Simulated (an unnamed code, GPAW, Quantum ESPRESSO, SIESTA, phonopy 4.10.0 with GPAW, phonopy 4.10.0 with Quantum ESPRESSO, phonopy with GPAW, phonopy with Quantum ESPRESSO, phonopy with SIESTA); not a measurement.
**SrBe (Pm-3m): phonons from several programs**

Aim: the phonons of SrBe (Pm-3m) from the forces of several programs and bases.

Program: Quantum ESPRESSO 7.5. Level of theory: DFT LDA, plane waves, GBRV ultrasoft pseudopotentials (first level). Results are calculated unless marked as measured.

Report form: the programs' logs are mostly left out.

The structure was built from a prototype and need not be the compound's stable phase.

### 1. Starting point

Symmetry: Pm-3m, No. 221, cubic system. Conventional cell: a = 3.690 Å, b = 3.690 Å, c = 3.690 Å, α = 90.00°, β = 90.00°, γ = 90.00°. Nearest to Sr lie 8 Be at 3.20 Å. Nearest to Be lie 8 Sr at 3.20 Å. Farther neighbours are not listed.

### 2. A probe with smearing

A cheap run with smearing and empty bands tells whether the crystal has a gap, which sets the smearing width and the k meshes later on.

This step: DFT LDA, scalar-relativistic, plane waves, PAW; PAW set soft_1 (unnamed code).

input.yaml reads:

```yaml
crystal:
  lattice:
    - [3.68962, 0.0, 0.0]
    - [0.0, 3.68962, 0.0]
    - [0.0, 0.0, 3.68962]
  atoms:
    - { symbol: Sr, position: [0.5, 0.5, 0.5] }
    - { symbol: Be, position: [0.0, 0.0, 0.0] }
kpoints:
  mp_grid: { grid: [6, 6, 6] }
hamiltonian:
  xc: lda
  pseudopotentials: { kind: paw, paw: { folder: soft_1 }, xc_functional: pbe }
scf:
  occupations: { method: gaussian, width: 0.1 }
output:
  forces: true
  stress: true
  eigenvalues: true
```

Launch:

```console
$ dft run input.yaml --threads 4 --pin off --max-ram 9216MiB --backend cpu --events-out ev --progress --plain --runs-dir out
```

Run time: 0.31 s. Hardware: 4 threads of Arm Neoverse V2, shared host; peak memory 0.26 GiB; 0.77 s of CPU time.

Worked out from the results:

```
pressure          : -1.148 GPa
volume per atom   : 25.11 Å³
gap on the k-mesh : 0 eV
```

No gap opens on this mesh, so smearing is kept; the start stands at -1.1 GPa.

### 3. The level's own cell, Quantum ESPRESSO LDA

A level has its own equilibrium cell, which is sought here; levels that aren't relaxed below take the first one's cell. Plane waves with GBRV ultrasoft potentials: the basis doesn't move with the atoms and converges with the cutoff.

This step: DFT LDA, plane waves, GBRV ultrasoft pseudopotentials (Quantum ESPRESSO 7.5).

relax.py reads:

```python
import os
import numpy as np
from ase.io import read, write
from ase.calculators.espresso import Espresso, EspressoProfile
from ase.constraints import FixSymmetry
from ase.optimize import BFGS
from ase.filters import FrechetCellFilter

def calculator(label):
    return Espresso(profile=EspressoProfile(command='mpirun -n 4 pw.x -nk 4', pseudo_dir=os.path.abspath('pseudo')), directory=label,
                    pseudopotentials={'Sr': 'Sr.upf', 'Be': 'Be.upf'}, kpts=(12, 12, 12),
                    input_data=dict(ecutwfc=61.0, ecutrho=366.0, occupations='smearing', smearing='fd', degauss=0.00735, conv_thr=1e-10,
                                    mixing_beta=0.7, electron_maxstep=200, tprnfor=True, tstress=True))

atoms = read('POSCAR')
atoms.set_constraint(FixSymmetry(atoms, symprec=1e-3))
atoms.calc = calculator('relax')
opt = BFGS(FrechetCellFilter(atoms), trajectory='relax.traj')
if not opt.run(fmax=0.002, steps=80):
    raise RuntimeError('relaxation not converged')
print('cell', atoms.cell.cellpar().round(4), 'volume per atom', round(atoms.get_volume() / len(atoms), 4))
```

POSCAR reads:

```
Sr Be
 1.0000000000000000
     3.6896200000000001    0.0000000000000000    0.0000000000000000
     0.0000000000000000    3.6896200000000001    0.0000000000000000
     0.0000000000000000    0.0000000000000000    3.6896200000000001
 Sr  Be 
   1   1
Direct
  0.5000000000000000  0.5000000000000000  0.5000000000000000
  0.0000000000000000  0.0000000000000000  0.0000000000000000
```

Launch:

```console
$ python relax.py
```

Step by step:

| step | energy less that of the first step (eV) | volume (Å³) |
| --- | --- | --- |
| 1 | 0.0000 | 50.23 |
| 2 | -0.0012 | 50.04 |
| 3 | -0.0060 | 48.46 |
| 4 | -0.0060 | 48.51 |

| conventional cell, symmetrised | before | after | change |
| --- | --- | --- | --- |
| a (Å) | 3.690 | 3.647 | -1.2 % |
| b (Å) | 3.690 | 3.647 | -1.2 % |
| c (Å) | 3.690 | 3.647 | -1.2 % |
| volume (Å³/atom) | 25.11 | 24.25 | -3.4 % |

The relaxed structure:

```
Sr Be
1.0
     3.64706    0.00000    0.00000
     0.00000    3.64706    0.00000
     0.00000    0.00000    3.64706
Sr Be
1 1
Direct
  0.50000 0.50000 0.50000
  0.00000 0.00000 0.00000
```

Numbers from this step:

| Item | Value |
| --- | --- |
| volume per atom | 24.25 Å³ |

The cutoff is raised for this step, since the stress converges more slowly than the forces and a low one would shrink the cell.

### 4. Displaced cells, Quantum ESPRESSO LDA (own cell)

Moving one atom of a 2×2×2 supercell by 0.02 Å and reading all forces gives a row of force constants; symmetry keeps the number of cells small.

forces.py reads:

```python
import os
import numpy as np
from ase.io import read, write
from ase.calculators.espresso import Espresso, EspressoProfile
from glob import glob

def calculator(label):
    return Espresso(profile=EspressoProfile(command='mpirun -n 4 pw.x -nk 4', pseudo_dir=os.path.abspath('pseudo')), directory=label,
                    pseudopotentials={'Sr': 'Sr.upf', 'Be': 'Be.upf'}, kpts=(5, 5, 5),
                    input_data=dict(ecutwfc=45.0, ecutrho=270.0, occupations='smearing', smearing='fd', degauss=0.00735, conv_thr=1e-10,
                                    mixing_beta=0.7, electron_maxstep=200, tprnfor=True, tstress=False))

forces = []
for name in sorted(glob('POSCAR-*')):
    atoms = read(name, format='vasp')
    atoms.calc = calculator(name.replace('POSCAR', 'disp'))
    forces.append(atoms.get_forces())
    print(name, 'energy', round(atoms.get_potential_energy(), 6), 'eV  largest force', round(float(abs(forces[-1]).max()), 5), 'eV/A', flush=True)
np.save('forces.npy', np.array(forces))
```

POSCAR reads:

```
Sr Be
 1.0000000000000000
     3.6470612999999994    0.0000000000000000    0.0000000000000000
     0.0000000000000000    3.6470612999999994    0.0000000000000000
     0.0000000000000000    0.0000000000000000    3.6470612999999994
 Sr  Be 
   1   1
Direct
  0.4999999999999999  0.4999999999999999  0.4999999999999999
  0.0000000000000000  0.0000000000000000  0.0000000000000000
```

displace.py reads:

```python
import phonopy
from phonopy.interface.calculator import read_crystal_structure, write_supercells_with_displacements

cell, info = read_crystal_structure('POSCAR', interface_mode='vasp')
ph = phonopy.Phonopy(cell, supercell_matrix=[2, 2, 2], primitive_matrix='P')
ph.generate_displacements(distance=0.02)
write_supercells_with_displacements('vasp', ph.supercell, ph.supercells_with_displacements)
ph.save('phonopy_disp.yaml')
print(len(ph.supercells_with_displacements), 'displaced supercells of', len(ph.supercell), 'atoms')
```

Launch:

```console
$ python displace.py
$ python forces.py
```

The largest force components lie between 0.036 and 0.079 eV/Å. The forces are taken at 45 Ry, well under the cutoff of the relaxation, so they carry a larger basis error.

### 5. Force constants by phonopy, Quantum ESPRESSO LDA (own cell)

Forces over shifts give the constants, symmetry fills in the rest, and the drift of the forces is removed so that the acoustic modes vanish at Γ. Only wavevectors that fit the supercell are exact.

phonons.py reads:

```python
import numpy as np
import phonopy

ph = phonopy.load('phonopy_disp.yaml', produce_fc=False, is_nac=False)
f = np.load('forces.npy')
ph.forces = f - f.mean(axis=1, keepdims=True)
ph.produce_force_constants()
ph.symmetrize_force_constants()
ph.run_mesh([2, 2, 2], is_gamma_center=True)
for q, w, x in zip(ph.mesh.qpoints, ph.mesh.weights, ph.mesh.frequencies):
    print('q', np.round(q, 4), 'weight', w, 'THz', np.round(x, 3))
ph.run_mesh([15, 15, 15], is_gamma_center=True)
ph.run_thermal_properties(temperatures=[100, 300], cutoff_frequency=0.05)
for t, F, S, C in zip(*ph.thermal_properties.thermal_properties):
    print(f'T {t:.0f} K  F {F:.3f} kJ/mol  S {S:.3f} J/K/mol  Cv {C:.3f} J/K/mol')
```

Launch:

```console
$ python phonons.py
```

Numbers from this step:

| Quantity | Value |
| --- | --- |
| share of modes beyond 3i cm⁻¹ on the dense interpolated mesh | 0.0047 |
| lowest frequency on the path | -38.37 cm⁻¹ |
| highest optical zone-centre mode (no LO-TO term) | 303.7 cm⁻¹ |
| lowest optical zone-centre mode | 303.7 cm⁻¹ |
| lowest mode on the q mesh (acoustic ones at the zone centre apart) | -38.37 cm⁻¹ |

No LO-TO term; unit eigenvectors of the mass-weighted matrix. The modes at Γ (shares of kinetic energy by element, %):

| mode | frequency (cm⁻¹) | symmetry | Sr % | Be % |
| --- | --- | --- | --- | --- |
| 1 | 0.0 | T1u | 91 | 9 |
| 2 | 0.0 | T1u | 91 | 9 |
| 3 | 0.0 | T1u | 91 | 9 |
| 4 | 303.7 | T1u | 9 | 91 |
| 5 | 303.7 | T1u | 9 | 91 |
| 6 | 303.7 | T1u | 9 | 91 |

Displacements in mode 5 (303.7 cm⁻¹), the largest set to 1:
```
Sr1  0.00  0.01 -0.10
Be2  0.00 -0.05  1.00
```

Frequencies (cm⁻¹) at each irreducible wavevector; negative means imaginary. Frequencies by wavevector:

| q (fractions) | star | mode 1 | mode 2 | mode 3 | mode 4 | mode 5 | mode 6 |
| --- | --- | --- | --- | --- | --- | --- | --- |
| 0 0 0 | 1 | 0 | 0 | 0 | 303.7 | 303.7 | 303.7 |
| -0.5 0 0 | 3 | 92.86 | 92.86 | 126.8 | 154.6 | 302.1 | 302.1 |
| -0.5 -0.5 0 | 3 | -38.37 | -38.37 | 83.06 | 173.8 | 173.8 | 314.7 |
| -0.5 -0.5 -0.5 | 1 | 126.1 | 126.1 | 126.1 | 136.8 | 136.8 | 136.8 |

Phonopy, no LO-TO term. The phonon branches at the labelled points (cm⁻¹):

| point | branch 1 | branch 2 | branch 3 | branch 4 | branch 5 | branch 6 |
| --- | --- | --- | --- | --- | --- | --- |
| Γ | 0 | 0 | 0 | 304 | 304 | 304 |
| halfway | 66 | 66 | 70 | 247 | 303 | 303 |
| X | 93 | 93 | 127 | 155 | 302 | 302 |
| halfway | 60 | 88 | 112 | 164 | 236 | 308 |
| M | -38 | -38 | 83 | 174 | 174 | 315 |
| halfway | 55 | 78 | 107 | 232 | 249 | 306 |
| Γ | 0 | 0 | 0 | 304 | 304 | 304 |
| halfway | 86 | 86 | 110 | 233 | 243 | 243 |
| R | 126 | 126 | 126 | 137 | 137 | 137 |
| halfway | 56 | 111 | 115 | 161 | 234 | 241 |
| X | 93 | 93 | 127 | 155 | 302 | 302 |
| jump to R | 126 | 126 | 126 | 137 | 137 | 137 |
| halfway | 68 | 68 | 113 | 164 | 164 | 240 |
| M | -38 | -38 | 83 | 174 | 174 | 315 |

The phonon density of states has structure finer than the step of the table below, so its rows give means over 10 cm⁻¹, whole bins alone (the curve runs from -43.6 to 334 cm⁻¹). Peaks (cm⁻¹: height): Be 56.1: 0.00957, 174.8: 0.0238, 200.9: 0.0234, 231.8: 0.0335, 262.7: 0.0383, 284.0: 0.0408, 300.7: 0.0487; Sr 68.0: 0.0314, 89.4: 0.0482, 113.1: 0.0551, 172.5: 0.0117.

Phonopy on the run's constants, 15x15x15 mesh, Gaussian sigma 2.7 cm-1. Table of phonon density of states by wavenumber; means over each step; values in 1/cm⁻¹/cell:

| wavenumber (cm⁻¹) | Be | Sr |
| --- | --- | --- |
| -30 | 3.9e-4 | 3.7e-4 |
| -20 | 4.9e-4 | 5.0e-4 |
| -10 | 4.7e-4 | 4.8e-4 |
| 0 | 3.5e-5 | 1.0e-4 |
| 10 | 5.9e-4 | 7.0e-4 |
| 20 | 2.9e-4 | 0.00113 |
| 30 | 0.00141 | 0.00327 |
| 40 | 0.00226 | 0.00623 |
| 50 | 0.00424 | 0.0131 |
| 60 | 0.00775 | 0.0263 |
| 70 | 0.00672 | 0.0275 |
| 80 | 0.00433 | 0.0306 |
| 90 | 0.00377 | 0.0452 |
| 100 | 0.00322 | 0.0310 |
| 110 | 0.00345 | 0.0438 |
| 120 | 0.00138 | 0.0249 |
| 130 | 3.1e-4 | 0.00342 |
| 140 | 2.9e-4 | 6.3e-4 |
| 150 | 0.00177 | 0.00132 |
| 160 | 0.0132 | 0.00696 |
| 170 | 0.0191 | 0.0113 |
| 180 | 0.0166 | 0.00655 |
| 190 | 0.00864 | 0.00147 |
| 200 | 0.0193 | 0.00343 |
| 210 | 0.00751 | 0.00162 |
| 220 | 0.00324 | 1.8e-4 |
| 230 | 0.0254 | 0.00192 |
| 240 | 0.00831 | 0.00106 |
| 250 | 0.00216 | 1.1e-4 |
| 260 | 0.0290 | 0.00135 |
| 270 | 0.00722 | 5.1e-4 |
| 280 | 0.0182 | 6.7e-4 |
| 290 | 0.0234 | 7.8e-4 |
| 300 | 0.0392 | 0.00122 |
| 310 | 0.0156 | 2.0e-4 |
| 320 | 6.2e-4 | 0 |

The thermal lines of the log leave the imaginary modes out and are not taken as results.

The lowest mode on the 2×2×2 mesh, acoustic ones at Γ apart, is imaginary, 38i cm⁻¹.

### 6. Relaxing the cell, GPAW LDA

A level has its own equilibrium cell, which is sought here; levels that aren't relaxed below take the first one's cell. Plane waves don't move with the atoms and converge with the cutoff; the PAW setups add fixed atomic parts.

This step: DFT LDA, scalar-relativistic, plane waves, GPAW PAW setups (GPAW 26.7.0).

relax.py reads:

```python
import os
import numpy as np
from ase.io import read, write
from gpaw import GPAW, PW, FermiDirac
from ase.constraints import FixSymmetry
from ase.optimize import BFGS
from ase.filters import FrechetCellFilter

def calculator(label):
    return GPAW(mode=PW(850), xc='LDA', kpts={'size': (12, 12, 12), 'gamma': True}, occupations=FermiDirac(0.1),
                convergence={'forces': 1e-4, 'density': 1e-7}, maxiter=200, txt=label + '.txt')

atoms = read('POSCAR')
atoms.set_constraint(FixSymmetry(atoms, symprec=1e-3))
atoms.calc = calculator('relax')
opt = BFGS(FrechetCellFilter(atoms), trajectory='relax.traj')
if not opt.run(fmax=0.002, steps=80):
    raise RuntimeError('relaxation not converged')
print('cell', atoms.cell.cellpar().round(4), 'volume per atom', round(atoms.get_volume() / len(atoms), 4))
```

POSCAR is that of step 4.

Launch:

```console
$ mpirun -n 4 gpaw python relax.py
```

The steps of the relaxation:

| step | energy less that of the first step (eV) | volume (Å³) |
| --- | --- | --- |
| 1 | 0.0000 | 48.51 |
| 2 | -0.0001 | 48.56 |
| 3 | -0.0004 | 48.96 |

| conventional cell, symmetrised | before | after | change |
| --- | --- | --- | --- |
| a (Å) | 3.647 | 3.658 | +0.3 % |
| b (Å) | 3.647 | 3.658 | +0.3 % |
| c (Å) | 3.647 | 3.658 | +0.3 % |
| volume (Å³/atom) | 24.25 | 24.48 | +0.9 % |

The relaxed structure:

```
Sr Be
1.0
     3.65823    0.00000    0.00000
     0.00000    3.65823    0.00000
     0.00000    0.00000    3.65823
Sr Be
1 1
Direct
  0.50000 0.50000 0.50000
  0.00000 0.00000 0.00000
```

Numbers from this step:

```yaml
volume_per_atom: 24.48 Å³
```

Its volume is 0.9 % above that of the first level. The cutoff is raised for this step, since the stress converges more slowly than the forces and a low one would shrink the cell.

### 7. Displaced cells, GPAW LDA (own cell)

forces.py reads:

```python
import os
import numpy as np
from ase.io import read, write
from gpaw import GPAW, PW, FermiDirac
from glob import glob
from ase.parallel import parprint, world

def calculator(label):
    return GPAW(mode=PW(650), xc='LDA', kpts={'size': (5, 5, 5), 'gamma': True}, occupations=FermiDirac(0.1),
                convergence={'forces': 1e-4, 'density': 1e-7}, maxiter=200, txt=label + '.txt')

forces = []
for name in sorted(glob('POSCAR-*')):
    atoms = read(name, format='vasp')
    atoms.calc = calculator(name.replace('POSCAR', 'disp'))
    forces.append(atoms.get_forces())
    parprint(name, 'energy', round(atoms.get_potential_energy(), 6), 'eV  largest force', round(float(abs(forces[-1]).max()), 5), 'eV/A', flush=True)
if world.rank == 0:
    np.save('forces.npy', np.array(forces))
```

POSCAR reads:

```
Sr Be
 1.0000000000000000
     3.6582339000000008    0.0000000000000000    0.0000000000000000
     0.0000000000000000    3.6582339000000008    0.0000000000000000
     0.0000000000000000    0.0000000000000000    3.6582339000000008
 Sr  Be 
   1   1
Direct
  0.5000000000000000  0.5000000000000000  0.5000000000000000
  0.0000000000000000  0.0000000000000000  0.0000000000000000
```

displace.py is that of step 4.

Launch:

```console
$ python displace.py
$ mpirun -n 4 gpaw python forces.py
```

Worked out from the results:

```
net force left over, by displaced cell : 0, 0 eV/Å
```

The largest force components lie between 0.036 and 0.078 eV/Å. The forces are taken at 650 eV, well under the cutoff of the relaxation, so they carry a larger basis error.

### 8. From forces to phonons, GPAW LDA (own cell)

phonons.py is that of step 5.

Launch:

```console
$ python phonons.py
```

Worked out from the results:

| Item | Value |
| --- | --- |
| share of modes beyond 3i cm⁻¹ on the dense interpolated mesh | 0.0018 |
| lowest frequency on the path | -28.85 cm⁻¹ |
| highest optical zone-centre mode (no LO-TO term) | 300.9 cm⁻¹ |
| lowest optical zone-centre mode | 300.9 cm⁻¹ |
| lowest mode on the q mesh (acoustic ones at the zone centre apart) | -28.85 cm⁻¹ |

No LO-TO term; unit eigenvectors of the mass-weighted matrix. The modes at Γ (shares of kinetic energy by element, %):

| mode | frequency (cm⁻¹) | symmetry | Sr % | Be % |
| --- | --- | --- | --- | --- |
| 1 | 0.0 | T1u | 91 | 9 |
| 2 | 0.0 | T1u | 91 | 9 |
| 3 | 0.0 | T1u | 91 | 9 |
| 4 | 300.9 | T1u | 9 | 91 |
| 5 | 300.9 | T1u | 9 | 91 |
| 6 | 300.9 | T1u | 9 | 91 |

Frequencies (cm⁻¹) at each irreducible wavevector; negative means imaginary. Frequencies by wavevector:

| q (fractions) | star | mode 1 | mode 2 | mode 3 | mode 4 | mode 5 | mode 6 |
| --- | --- | --- | --- | --- | --- | --- | --- |
| 0 0 0 | 1 | 0 | 0 | 0 | 300.9 | 300.9 | 300.9 |
| -0.5 0 0 | 3 | 91.94 | 91.94 | 126.7 | 158.1 | 300.6 | 300.6 |
| -0.5 -0.5 0 | 3 | -28.85 | -28.85 | 82.16 | 175.2 | 175.2 | 312.4 |
| -0.5 -0.5 -0.5 | 1 | 129.8 | 129.8 | 129.8 | 136.9 | 136.9 | 136.9 |

Phonopy, no LO-TO term. Phonon branches along the path, in cm⁻¹:

| point | branch 1 | branch 2 | branch 3 | branch 4 | branch 5 | branch 6 |
| --- | --- | --- | --- | --- | --- | --- |
| Γ | 0 | 0 | 0 | 301 | 301 | 301 |
| halfway | 65 | 65 | 71 | 246 | 301 | 301 |
| X | 92 | 92 | 127 | 158 | 301 | 301 |
| halfway | 63 | 87 | 112 | 166 | 236 | 307 |
| M | -29 | -29 | 82 | 175 | 175 | 312 |
| halfway | 56 | 77 | 107 | 232 | 249 | 304 |
| Γ | 0 | 0 | 0 | 301 | 301 | 301 |
| halfway | 86 | 86 | 110 | 232 | 242 | 242 |
| R | 130 | 130 | 130 | 137 | 137 | 137 |
| halfway | 60 | 111 | 115 | 163 | 234 | 240 |
| X | 92 | 92 | 127 | 158 | 301 | 301 |
| jump to R | 130 | 130 | 130 | 137 | 137 | 137 |
| halfway | 72 | 72 | 113 | 166 | 166 | 239 |
| M | -29 | -29 | 82 | 175 | 175 | 312 |

The phonon density of states has structure finer than the step of the table below, so its rows give means over 10 cm⁻¹, whole bins alone (the curve runs from -32.6 to 332 cm⁻¹). Peaks (cm⁻¹: height): Be 59.0: 0.0102, 178.1: 0.0246, 201.0: 0.0245, 230.8: 0.0364, 260.6: 0.0423, 283.5: 0.0439, 299.5: 0.0487; Sr 70.5: 0.0325, 86.5: 0.0478, 114.0: 0.0562, 173.5: 0.0113.

Phonopy on the run's constants, 15x15x15 mesh, Gaussian sigma 2.6 cm-1. Table of phonon density of states by wavenumber; means over each step; values in 1/cm⁻¹/cell:

| wavenumber (cm⁻¹) | Be | Sr |
| --- | --- | --- |
| -20 | 1.4e-4 | 1.4e-4 |
| -10 | 2.5e-4 | 2.6e-4 |
| 0 | 1.4e-4 | 2.1e-4 |
| 10 | 2.0e-4 | 2.6e-4 |
| 20 | 8.6e-4 | 0.00178 |
| 30 | 8.8e-4 | 0.00260 |
| 40 | 0.00242 | 0.00629 |
| 50 | 0.00287 | 0.0108 |
| 60 | 0.00833 | 0.0272 |
| 70 | 0.00670 | 0.0297 |
| 80 | 0.00467 | 0.0337 |
| 90 | 0.00348 | 0.0442 |
| 100 | 0.00339 | 0.0303 |
| 110 | 0.00343 | 0.0440 |
| 120 | 0.00142 | 0.0255 |
| 130 | 3.7e-4 | 0.00361 |
| 140 | 2.5e-4 | 4.9e-4 |
| 150 | 0.00130 | 0.00101 |
| 160 | 0.0105 | 0.00508 |
| 170 | 0.0199 | 0.0110 |
| 180 | 0.0194 | 0.00750 |
| 190 | 0.00838 | 0.00164 |
| 200 | 0.0196 | 0.00325 |
| 210 | 0.00867 | 0.00179 |
| 220 | 0.00331 | 1.9e-4 |
| 230 | 0.0261 | 0.00195 |
| 240 | 0.00783 | 0.00100 |
| 250 | 0.00298 | 1.3e-4 |
| 260 | 0.0306 | 0.00146 |
| 270 | 0.00482 | 3.5e-4 |
| 280 | 0.0241 | 9.1e-4 |
| 290 | 0.0217 | 6.9e-4 |
| 300 | 0.0411 | 0.00117 |
| 310 | 0.00990 | 7.5e-5 |
| 320 | 1.9e-4 | 0 |

The thermal lines of the log leave the imaginary modes out and are not taken as results.

The highest mode goes from 314.7 cm⁻¹ in the first level to 312.4 cm⁻¹, in a cell 0.9 % larger, which alone would push it that way.

### 9. Side by side: Quantum ESPRESSO LDA GBRV ultrasoft 45 (own cell) and GPAW LDA 650 (own cell)

Modes are matched by rank at each shared wavevector, so modes of unlike symmetry can be paired where their order differs.

Numbers from this step:

| Property | Result |
| --- | --- |
| root-mean-square difference | 3.61 cm⁻¹ |
| largest difference | 9.52 cm⁻¹ |
| root-mean-square difference on the path | 3.5 cm⁻¹ |
| largest difference on the path | 29 cm⁻¹ |

The 12 of 21 modes that differ most. Frequencies side by side:

| q (reciprocal lattice) | mode | Quantum ESPRESSO LDA GBRV ultrasoft 45 (own cell) (cm⁻¹) | GPAW LDA 650 (own cell) (cm⁻¹) |
| --- | --- | --- | --- |
| 0 0 0 | 4 | 303.7 | 300.9 |
| 0 0 0 | 5 | 303.7 | 300.9 |
| 0 0 0 | 6 | 303.7 | 300.9 |
| -0.5 0 0 | 4 | 154.6 | 158.1 |
| -0.5 0 0 | 5 | 302.1 | 300.6 |
| -0.5 0 0 | 6 | 302.1 | 300.6 |
| -0.5 -0.5 0 | 1 | -38.37 | -28.85 |
| -0.5 -0.5 0 | 2 | -38.37 | -28.85 |
| -0.5 -0.5 0 | 6 | 314.7 | 312.4 |
| -0.5 -0.5 -0.5 | 1 | 126.1 | 129.8 |
| -0.5 -0.5 -0.5 | 2 | 126.1 | 129.8 |
| -0.5 -0.5 -0.5 | 3 | 126.1 | 129.8 |

Lines: Quantum ESPRESSO LDA GBRV ultrasoft 45 (own cell). The phonon branches at the labelled points (cm⁻¹):

(Unchanged from step 5.)

The same for GPAW LDA 650 (own cell):

| point | branch 1 | branch 2 | branch 3 | branch 4 | branch 5 | branch 6 |
| --- | --- | --- | --- | --- | --- | --- |
| Γ | 0 | 0 | 0 | 301 | 301 | 301 |
| X | 92 | 92 | 127 | 158 | 301 | 301 |
| M | -29 | -29 | 82 | 175 | 175 | 312 |
| Γ | 0 | 0 | 0 | 301 | 301 | 301 |
| R | 130 | 130 | 130 | 137 | 137 | 137 |
| X | 92 | 92 | 127 | 158 | 301 | 301 |
| R | 130 | 130 | 130 | 137 | 137 | 137 |
| M | -29 | -29 | 82 | 175 | 175 | 312 |

Differences on the mesh leave out the acoustic modes at Γ and count each listed wavevector once.

The largest difference on the solved modes is 9.5 cm⁻¹, 3.0 % of the first level's highest frequency, between 38i and 29i cm⁻¹ as paired by rank; along the path, away from Γ and branch by branch, the interpolated bands part by up to 29 cm⁻¹.

[end of part 1 of 2]

[Host names and launcher messages were left out of these logs when they were recorded.]

[Logs are printed without paths, hosts, clocks, repeated set-up lines and the standing remarks that a program may print on its own settings, such as how far it seeks lower states.]

[Hosts, paths, dates, database ids (printed as entryN), source tags and the programs' standing remarks are cut or masked in the printed files.]
